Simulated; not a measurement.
### Cl-SiSi-Cl chair monolayer in a perpendicular field

The cell holds 4 atoms: 2 Cl and 2 Si. Cell: a = 3.895 Å, b = 3.895 Å, c = 22.881 Å, α = 90.0°, β = 90.0°, γ = 120.0°. Vacuum lies along c.

```xyz
4
Lattice="3.8955 0.0000 0.0000 -1.9477 3.3736 0.0000 0.0000 0.0000 22.8808" Properties=species:S:1:pos:R:3
Cl    1.9477    1.1245    9.0000
Si    1.9477    1.1245   11.0747
Si    0.0000    2.2491   11.8062
Cl    0.0000    2.2491   13.8808
```

| Quantity | Value |
| --- | --- |
| method | plane-wave DFT, PBE-D3(BJ), built-in PAW (set soft_1); PAW set soft_1 (and 1 further level or step) |
| program | unnamed code |
| settings of one run | cutoff 420 eV, 18×18×1 k-mesh, smearing width 0.02585 eV, 1 layers, stack Cl-SiSi-Cl chair monolayer, PAW set soft 1 |
| cost | 4 runs, 98 s in all on 2 threads of Arm Neoverse V1, shared host (the runs of this entry) |
| notes | The program’s warnings: xc potential rough in thin density. Semilocal functionals give gaps that are too small, and excitons are not included. |
| gap without field | 1.27 eV |
| ionisation energy, upper face | 5.79 eV |
| electron affinity, upper face | 4.52 eV |
| equivalent conductor thickness, atoms held | 5.63 Å |

The induced dipole equals that of a perfect conductor 5.63 Å thick, while the outer atoms lie 4.88 Å apart; an out-of-plane ε follows only once a thickness t is chosen, by 1 − 1/ε = 5.63 Å / t. The gap stays within 0.01 eV of 1.27 eV over the fields run, up to 0.1 V/Å in size.

## 1T-GeBr2 monolayer in a perpendicular field

The cell holds 3 atoms: 2 Br and 1 Ge. Its edges and angles: a = 4.000 Å, b = 4.000 Å, c = 21.252 Å, α = 90.0°, β = 90.0°, γ = 120.0°. Vacuum lies along c.

- method: plane-wave DFT, PBE-D3(BJ), built-in PAW (set soft_1); PAW set soft_1 (and 1 further level or step)
- program: unnamed code
- settings of one run: cutoff 420 eV, 18×18×1 k-mesh, smearing width 0.02585 eV, 1 layers, stack 1T-GeBr2 monolayer, PAW set soft 1
- cost: 4 runs, 2 min in all on 2 threads of Arm Neoverse V1, shared host (the runs of this entry)
- notes: The program’s warnings: xc potential rough in thin density. Semilocal functionals give gaps that are too small, and excitons are not included. Spin-orbit coupling is left out.
- gap without field: 2.36 eV
- ionisation energy, upper face: 6.46 eV
- electron affinity, upper face: 4.10 eV
- equivalent conductor thickness, atoms held: 4.91 Å

The induced dipole equals that of a perfect conductor 4.91 Å thick, while the outer atoms lie 3.25 Å apart; an out-of-plane ε follows only once a thickness t is chosen, by 1 − 1/ε = 4.91 Å / t. The gap stays within 0.01 eV of 2.36 eV over the fields run, up to 0.1 V/Å in size.

### 1T-NiSe2 monolayer in a perpendicular field

The cell holds 3 atoms: 2 Se and 1 Ni. Cell: a = 3.493 Å, b = 3.493 Å, c = 20.517 Å, α = 90.0°, β = 90.0°, γ = 120.0°. Vacuum lies along c.

```xyz
3
Lattice="3.4929 0.0000 0.0000 -1.7465 3.0250 0.0000 0.0000 0.0000 20.5171" Properties=species:S:1:pos:R:3
Se    1.7465    1.0083    9.0000
Ni    0.0000    0.0000   10.2585
Se    0.0000    2.0166   11.5171
```

| Item | Value |
| --- | --- |
| method | plane-wave DFT, PBE-D3(BJ), built-in PAW (set soft_1); PAW set soft_1 (and 1 further level or step) |
| program | unnamed code |
| settings of one run | cutoff 420 eV, 18×18×1 k-mesh, smearing width 0.02585 eV, 1 layers, stack 1T-NiSe2 monolayer, PAW set soft 1 |
| cost | 4 runs, 2.1 min in all on 2 threads of Arm Neoverse V1, shared host (the runs of this entry) |
| notes | This run has no spin polarisation, although Ni can carry a moment. The program’s warnings: xc potential rough in thin density. Semilocal functionals give gaps that are too small, and excitons are not included. The main runs have no spin polarisation; a magnetic state could lie lower and would change these results. Spin-orbit coupling is left out. |
| gap without field | 0.0872 eV |
| ionisation energy, upper face | 4.89 eV |
| electron affinity, upper face | 4.80 eV |
| equivalent conductor thickness, atoms held | 4.96 Å |

The induced dipole equals that of a perfect conductor 4.96 Å thick, while the outer atoms lie 2.52 Å apart; an out-of-plane ε follows only once a thickness t is chosen, by 1 − 1/ε = 4.96 Å / t. The gap stays within 0.01 eV of 0.09 eV over the fields run, up to 0.1 V/Å in size.

## 2H-WSeTe monolayer in a perpendicular field

The cell holds 3 atoms: 1 Te, 1 W and 1 Se. Its edges and angles: a = 3.396 Å, b = 3.396 Å, c = 21.513 Å, α = 90.0°, β = 90.0°, γ = 120.0°. Vacuum lies along c.

| Item | Value |
| --- | --- |
| method | plane-wave DFT, PBE-D3(BJ), built-in PAW (set soft_1); PAW set soft_1 (and 1 further level or step) |
| program | unnamed code |
| settings of one run | cutoff 420 eV, 18×18×1 k-mesh, smearing width 0.02585 eV, 1 layers, stack 2H-WSeTe monolayer, PAW set soft 1 |
| cost | 4 runs, 2.3 min in all on 2 threads of Arm Neoverse V1, shared host (the runs of this entry) |
| notes | The program’s warnings: xc potential rough in thin density. Semilocal functionals give gaps that are too small, and excitons are not included. Spin-orbit coupling is left out, which matters for the bands of elements this heavy. |
| gap without field | 1.44 eV |
| ionisation energy, upper face | 5.25 eV |
| electron affinity, upper face | 3.81 eV |
| step between the vacuum levels | 0.698 eV |
| equivalent conductor thickness, atoms held | 5.97 Å |

The induced dipole equals that of a perfect conductor 5.97 Å thick, while the outer atoms lie 3.51 Å apart; an out-of-plane ε follows only once a thickness t is chosen, by 1 − 1/ε = 5.97 Å / t. The two faces differ: the vacuum level above lies 0.70 eV higher than the one below.

[Logs are printed without paths, hosts, clocks, repeated set-up lines and the standing remarks that a program may print on its own settings, such as how far it seeks lower states.]

[Hosts, paths, dates, database ids (printed as entryN), source tags and the programs' standing remarks are cut or masked in the printed files.]

[Maps of the electrostatic potential energy from the program leave out the sawtooth potential of an applied field or a dipole correction, so their vacuum need not be flat; planar profiles and work functions include it.]
